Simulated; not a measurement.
# The 2H-VSSe monolayer between two gates, part 2 of 2

Aim: charge, voltage and capacitance of the 2H-VSSe monolayer in a field-effect set-up.

Plane-wave DFT, PBE-D3(BJ), built-in PAW.

So far. Step 8 (Gated layer, added electrons 11×10¹³ per cm²): Against the uncharged case this takes +3.43 V.

## 9. Gated layer, added electrons -2×10¹³ per cm²

Input file input.yaml:

```yaml
crystal:
  lattice:
    - [3.2188411926, 0.0, 0.0]
    - [-1.6094205963, 2.7875982435, 0.0]
    - [0.0, 0.0, 36.4860699174]
  atoms:
    - { symbol: Se, position: [0.3333333333, 0.6666666667, 0.4577089294], spin: -0.05 }
    - { symbol: V, position: [0.0, 0.0, 0.5032855135], spin: 0.75 }
    - { symbol: S, position: [0.3333333333, 0.6666666667, 0.5422910706] }
  periodic: [true, true, false]
  symmetry: { detect: true }
magnetization:
  spin_polarized: true
total_charge: 0.017946
kpoints:
  mp_grid: { grid: [54, 54, 1] }
  band_path:
    path: [[0, 0, 0], [0.5, 0, 0], [0.33333333, 0.33333333, 0], [0, 0, 0]]
    npoints: 16
hamiltonian:
  xc: pbe
  dispersion: d3bj
scf:
  occupations: { method: fermi_dirac, width: 0.02585 }
  convergence: { dr2_threshold: 1.0e-10 }
output:
  forces: true
  eigenvalues: true
  dos: { projected: true, e_range: [-3, 3], de: 0.01 }
  write_potential: true
  write_density: true
  volumetric_format: npy
  elf: true
external_charges:
  - { charge: 0, barrier: 10, axis: 3, height: 22.786, sigma: 0.25 }
  - { charge: -0.008973, axis: 3, height: 24.286, sigma: 0.42 }
  - { charge: 0, barrier: 10, axis: 3, height: 13.7, sigma: 0.25 }
  - { charge: -0.008973, axis: 3, height: 12.2, sigma: 0.42 }
```

Launch:

```sh
dft run input.yaml --threads 4 --pin off --max-ram 12288MiB --backend cpu --events-out ev --progress --plain --runs-dir out
```

Wall time 3.8 min (4 threads of Arm Neoverse V1, shared host); peak memory 2.9 GiB.

The density of states has structure finer than the step of the table below, so its rows give means over 0.1 eV, whole bins alone (the curve runs from -3 to 2 eV). Peaks (eV: height): total -2.11: 3.81, -1.73: 4.26, -1.51: 7.97, -1.37: 11.4, -0.51: 3.70, 1.08: 3.42, 1.32: 12.7; up -2.11: 2.71, -1.51: 7.58, -0.51: 3.31, 1.08: 3.42, 1.32: 12.7; down -1.73: 3.85, -1.37: 9.09, -0.86: 2.38, 0.30: 2.81.

The density of states by energy, zero at the Fermi level; means over each step; values in states/eV a cell:

| energy (eV) | total | up | down |
| --- | --- | --- | --- |
| -2.9 | 2.16 | 1.18 | 0.980 |
| -2.8 | 2.27 | 1.24 | 1.03 |
| -2.7 | 2.40 | 1.31 | 1.09 |
| -2.6 | 2.59 | 1.45 | 1.14 |
| -2.5 | 2.99 | 1.76 | 1.22 |
| -2.4 | 2.71 | 1.34 | 1.37 |
| -2.3 | 2.83 | 1.18 | 1.65 |
| -2.2 | 2.52 | 1.29 | 1.23 |
| -2.1 | 3.04 | 1.95 | 1.09 |
| -2.0 | 1.75 | 0.724 | 1.03 |
| -1.9 | 1.62 | 0.608 | 1.02 |
| -1.8 | 1.87 | 0.733 | 1.14 |
| -1.7 | 2.23 | 0.444 | 1.78 |
| -1.6 | 1.41 | 0.990 | 0.416 |
| -1.5 | 4.40 | 4.00 | 0.400 |
| -1.4 | 5.85 | 2.79 | 3.06 |
| -1.3 | 5.55 | 1.71 | 3.85 |
| -1.2 | 3.86 | 1.96 | 1.90 |
| -1.1 | 2.76 | 1.51 | 1.26 |
| -1.0 | 2.45 | 1.30 | 1.15 |
| -0.9 | 3.01 | 1.39 | 1.62 |
| -0.8 | 1.90 | 0.375 | 1.53 |
| -0.7 | 1.62 | 0.841 | 0.775 |
| -0.6 | 1.93 | 1.38 | 0.541 |
| -0.5 | 2.84 | 2.55 | 0.294 |
| -0.4 | 1.70 | 1.70 | 0 |
| -0.3 | 1.22 | 1.22 | 0 |
| -0.2 | 0.880 | 0.880 | 0 |
| -0.1 | 0.513 | 0.513 | 0 |
| 0.0 | 0.861 | 0.512 | 0.349 |
| 0.1 | 1.07 | 0.0342 | 1.04 |
| 0.2 | 1.35 | 0 | 1.35 |
| 0.3 | 2.22 | 0 | 2.22 |
| 0.4 | 1.47 | 0 | 1.47 |
| 0.5 | 1.10 | 0 | 1.10 |
| 0.6 | 0.870 | 0 | 0.870 |
| 0.7 | 0.643 | 0.0657 | 0.577 |
| 0.8 | 0.726 | 0.369 | 0.357 |
| 0.9 | 0.964 | 0.515 | 0.449 |
| 1.0 | 0.901 | 0.807 | 0.0947 |
| 1.1 | 1.83 | 1.83 | 0 |
| 1.2 | 1.46 | 1.46 | 0 |
| 1.3 | 5.07 | 5.07 | 0 |
| 1.4 | 2.56 | 2.56 | 0 |
| 1.5 | 1.56 | 1.56 | 0 |
| 1.6 | 1.17 | 1.17 | 0 |
| 1.7 | 0.937 | 0.937 | 0 |
| 1.8 | 0.886 | 0.787 | 0.0997 |
| 1.9 | 2.15 | 0.668 | 1.48 |

Against the uncharged case this takes -0.63 V.

## 10. Gated layer, added electrons -6×10¹³ per cm²

Edit input.yaml of step 9 so:

```diff
@@ -13,3 +13,3 @@
   spin_polarized: true
-total_charge: 0.017946
+total_charge: 0.053838
 kpoints:
@@ -35,4 +35,4 @@
   - { charge: 0, barrier: 10, axis: 3, height: 22.786, sigma: 0.25 }
-  - { charge: -0.008973, axis: 3, height: 24.286, sigma: 0.42 }
+  - { charge: -0.026919, axis: 3, height: 24.286, sigma: 0.42 }
   - { charge: 0, barrier: 10, axis: 3, height: 13.7, sigma: 0.25 }
-  - { charge: -0.008973, axis: 3, height: 12.2, sigma: 0.42 }
+  - { charge: -0.026919, axis: 3, height: 12.2, sigma: 0.42 }
```

The job ended after 3.8 min (4 threads; peak memory 2.9 GiB; 15 min of CPU time).

Against the uncharged case this takes -1.92 V.

## 11. The series together

This step: plane-wave DFT, PBE-D3(BJ), built-in PAW; charging by gates.

The potential behind each gate is read from every run and counted from the uncharged case.

Voltage on the gate against the layer's Fermi level, from the uncharged case, mean of the two gates. Gate voltage against added electrons:

| added electrons (10¹³ per cm²) | gate voltage (V) |
| --- | --- |
| -6.00 | -1.92 |
| -2.00 | -0.634 |
| 0.00 | 0 |
| 1.00 | 0.316 |
| 2.00 | 0.631 |
| 4.00 | 1.26 |
| 7.00 | 2.19 |
| 11.00 | 3.43 |

Charge step over voltage step between neighbouring densities. The total capacitance by added electrons:

| added electrons (10¹³ per cm²) | total capacitance (µF/cm²) |
| --- | --- |
| -4.00 | 5.00 |
| -1.00 | 5.05 |
| 0.50 | 5.07 |
| 1.50 | 5.08 |
| 3.00 | 5.10 |
| 5.50 | 5.13 |
| 9.00 | 5.17 |

Table of total moment by added electrons:

| added electrons (1e13 /cm²) | total moment (μB) |
| --- | --- |
| -6.00 | 0.937 |
| -2.00 | 0.956 |
| 0.00 | 0.959 |
| 1.00 | 0.959 |
| 2.00 | 0.957 |
| 4.00 | 0.948 |
| 7.00 | 0.929 |
| 11.00 | 0.898 |

By hand: 10¹³ electrons per cm² are 0.001 e/Å², which by Gauss's law end a field of 0.181 V/Å. At 11×10¹³ electrons per cm², shared by two gates, the field towards a gate is 0.995 V/Å, which over the 4.5 Å from the outer atoms would drop 4.48 V; the run needs 3.43 V.

## 12. Relaxing the charged layer, added electrons -6×10¹³ per cm²

This step: plane-wave DFT, PBE-D3(BJ), built-in PAW.

The charge changes the bonds and the gates pull on the outer atoms, so the atoms are relaxed, with one height held.

input.yaml, the sections that differ from step 10:

```yaml
kpoints:
  mp_grid: { grid: [18, 18, 1] }
scf:
  occupations: { method: fermi_dirac, width: 0.05 }
  convergence: { dr2_threshold: 1.0e-09 }
relax:
  f_tol: 0.003
  max_steps: 50
  constraints: [{ site: 1, fix: z }]
output:
  write_potential: true
  write_density: true
  volumetric_format: npy
# crystal, magnetization, total_charge, hamiltonian, external_charges: as in step 10
```

It took 72 s on 4 threads; peak memory 0.94 GiB; 4.7 min of CPU time.

The steps of the relaxation:

| step | energy less that of the first step (eV) | largest force component (eV/Å) |
| --- | --- | --- |
| 1 | 0.0000 | 0.0642 |
| 2 | -0.0002 | 0.0252 |
| 3 | -0.0003 | 0.0065 |
| 4 | -0.0003 | 0.0018 |

Forces are held to the 6 operations that the run works with; a distortion that breaks them can't arise in this run.

The relaxed structure:

```xyz
3
Lattice="3.2188 0.0000 0.0000 -1.6094 2.7876 0.0000 0.0000 0.0000 36.4861" Properties=species:S:1:pos:R:3
Se    0.0000    1.8584   16.6958
V     0.0000    0.0000   18.3629
S     0.0000    1.8584   19.7793
```

This step gave:

```yaml
energy_at_zero_smearing: -9286.5119 eV
total_moment: 0.9013 μB
site_moments: -0.04828, 0.7379, -0.001362 μB
potential_beyond_the_upper_barrier_and_gate_less_the_barrier_from_the_fermi_level: 7.620 eV
```

The relaxation took 4 steps and lowered the energy by 2.8e-4 eV; the largest force on the free atoms ends at 0.0018 eV/Å.

## 13. Relaxing the charged layer, added electrons -2×10¹³ per cm²

Edit input.yaml of step 12 so:

```diff
@@ -13,3 +13,3 @@
   spin_polarized: true
-total_charge: 0.053838
+total_charge: 0.017946
 kpoints:
@@ -28,5 +28,5 @@
   - { charge: 0, barrier: 10, axis: 3, height: 22.786, sigma: 0.25 }
-  - { charge: -0.026919, axis: 3, height: 24.286, sigma: 0.42 }
+  - { charge: -0.008973, axis: 3, height: 24.286, sigma: 0.42 }
   - { charge: 0, barrier: 10, axis: 3, height: 13.7, sigma: 0.25 }
-  - { charge: -0.026919, axis: 3, height: 12.2, sigma: 0.42 }
+  - { charge: -0.008973, axis: 3, height: 12.2, sigma: 0.42 }
 output:
```

Elapsed: 55 s, on 4 threads; peak memory 0.92 GiB; 3.6 min of CPU time.

Hardly anything moved in the relaxation; the energy changed by under 0.2 meV an atom.

This step gave:

```
energy at zero smearing                                                             : -9286.7507 eV
total moment                                                                        : 0.9136 μB
site moments                                                                        : -0.04791, 0.7476, -0.001057 μB
potential beyond the upper barrier and gate, less the barrier, from the Fermi level : 6.341 eV
```

The relaxation took 3 steps and lowered the energy by 3.4e-5 eV; the largest force on the free atoms ends at 0.0025 eV/Å.

## 14. A changed input: basis.ecutwfc = "51.4 Ry"

A run with a changed input: it repeats the earlier run at 1 × 10¹³ added electrons per cm² with basis.ecutwfc to 51.4 Ry.

input.yaml, the sections that differ from step 13:

```yaml
total_charge: -0.008972
kpoints:
  mp_grid: { grid: [54, 54, 1] }
  band_path:
    path: [[0, 0, 0], [0.5, 0, 0], [0.33333333, 0.33333333, 0], [0, 0, 0]]
    npoints: 16
scf:
  occupations: { method: fermi_dirac, width: 0.02585 }
  convergence: { dr2_threshold: 1.0e-10 }
output:
  forces: true
  eigenvalues: true
  write_potential: true
  write_density: true
  volumetric_format: npy
external_charges:
  - { charge: 0, barrier: 10, axis: 3, height: 22.786, sigma: 0.25 }
  - { charge: 0.004486, axis: 3, height: 24.286, sigma: 0.42 }
  - { charge: 0, barrier: 10, axis: 3, height: 13.7, sigma: 0.25 }
  - { charge: 0.004486, axis: 3, height: 12.2, sigma: 0.42 }
basis:
  ecutwfc: "51.4 Ry"
# crystal, magnetization, hamiltonian: as in step 13
# relax: removed
```

It took 8.2 min on 4 threads; peak memory 5.9 GiB; 32 min of CPU time.

This step gave:

- energy at zero smearing: -9286.9056 eV
- total moment: 0.9590 μB
- site moments: -0.05048, 0.7818, 8.61e-4 μB
- potential beyond the upper barrier and gate, less the barrier, from the Fermi level: 5.387 eV

Deep bands are left out, so band numbers here count from the lowest band kept and differ from the log's. Electronic bands along the path, in eV, zero at the Fermi level; # counts the bands kept:

| point | up #5 | up #6 | up #7 | up #8 | down #4 | down #5 | down #6 | down #7 |
| --- | --- | --- | --- | --- | --- | --- | --- | --- |
| Γ | -0.86 | -0.86 | 0.01 | 2.55 | -1.75 | -0.50 | -0.50 | 0.94 |
| halfway | -1.38 | -1.24 | -0.53 | 1.36 | -1.87 | -1.31 | -0.89 | 0.33 |
| M | -1.56 | -0.85 | -0.77 | 1.06 | -2.33 | -1.42 | -0.78 | 0.02 |
| halfway | -2.46 | -1.55 | -0.34 | 0.96 | -2.79 | -2.34 | -1.40 | 0.45 |
| K | -3.21 | -1.62 | -0.14 | 0.70 | -3.27 | -3.16 | -1.45 | 0.69 |
| halfway | -1.75 | -1.13 | -0.51 | 1.24 | -2.41 | -1.52 | -0.99 | 0.31 |
| Γ | -0.86 | -0.86 | 0.01 | 2.55 | -1.75 | -0.50 | -0.50 | 0.94 |

| quantity | this run | earlier run | difference |
| --- | --- | --- | --- |
| total moment (μB) | 0.9590 | 0.9588 | 2.4e-4 |
| potential beyond the upper barrier and gate, less the barrier, from the Fermi level (eV) | 5.387 | 5.386 | 2.5e-4 |

Nothing in the table moves by 0.01 in its unit.

## 15. Varying the input

This step: plane-wave DFT, PBE-D3(BJ), built-in PAW, but for the change named below.

Another changed input: it repeats the earlier run at 1 × 10¹³ added electrons per cm² with magnetization from spin_polarized: true removed and kpoints.mp_grid.shift to [0.5, 0.5, 0.0].

input.yaml, the sections that differ from step 14:

```yaml
crystal:
  lattice:
    - [3.2188411926, 0.0, 0.0]
    - [-1.6094205963, 2.7875982435, 0.0]
    - [0.0, 0.0, 36.4860699174]
  atoms:
    - { symbol: Se, position: [0.3333333333, 0.6666666667, 0.4577089294] }
    - { symbol: V, position: [0.0, 0.0, 0.5032855135] }
    - { symbol: S, position: [0.3333333333, 0.6666666667, 0.5422910706] }
  periodic: [true, true, false]
  symmetry: { detect: true }
kpoints:
  mp_grid: { grid: [54, 54, 1], shift: [0.5, 0.5, 0.0] }
  band_path:
    path: [[0, 0, 0], [0.5, 0, 0], [0.33333333, 0.33333333, 0], [0, 0, 0]]
    npoints: 16
# total_charge, hamiltonian, scf, output, external_charges: as in step 14
# magnetization: removed
# basis: removed
```

It took 4.2 min on 4 threads; peak memory 3.9 GiB; 17 min of CPU time.

| quantity | this run | earlier run | difference |
| --- | --- | --- | --- |
| total moment (μB) | 0 | 0.9588 | -0.96 |
| potential beyond the upper barrier and gate, less the barrier, from the Fermi level (eV) | 5.409 | 5.386 | 0.022 |

What moves beyond 0.01 in its unit (for the dipole 0.5 % and 5e-5 e·Å): total moment (-0.959 μB) and potential beyond the upper barrier and gate, less the barrier, from the Fermi level (+0.0225 eV).

The change shows in the results, which are not taken further.

## 16. Summary of results

```json
{
  "gap with uncharged gates": "none",
  "gate voltage at 6×10¹³ holes per cm²": "-1.92 V",
  "gate voltage at 11×10¹³ electrons per cm²": "+3.43 V",
  "total capacitance near 9×10¹³ electrons per cm²": "5.17 µF/cm²"
}
```

Putting 11×10¹³ electrons per cm² on the layer takes +3.43 V on the gates; how far the Fermi level moves against the bands is taken for single layers without spin and with an even electron count alone. Plates 4.5 Å apart on both sides would give 3.94 µF/cm² in vacuum; the computed total runs from 5.0 to 5.17 µF/cm². A value over that of the plates means that the screening charge has its centre outside the outer atoms; a low density of states works the other way. The moment changes from 0.94 to 0.90 μB over the range of doping. Few carriers sample few k-points, so the slopes at the lowest densities depend on the mesh and on the temperature. The gates are charged sheets behind model barriers, not atoms. The magnetic order is the one reached from the typed start; other orders were not compared. Spin-orbit coupling is left out.

[Logs are printed without paths, hosts, clocks, repeated set-up lines and the standing remarks that a program may print on its own settings, such as how far it seeks lower states.]

[Hosts, paths, dates, database ids (printed as entryN), source tags and the programs' standing remarks are cut or masked in the printed files.]

[Maps of the electrostatic potential energy from the program leave out the sawtooth potential of an applied field or a dipole correction, so their vacuum need not be flat; planar profiles and work functions include it.]

[The density of states shown here was stored with 400 of the rows of the run's finer table, so its peaks can read low, often by over a quarter, or be missed, and its means over a window can be off by a tenth or more.]
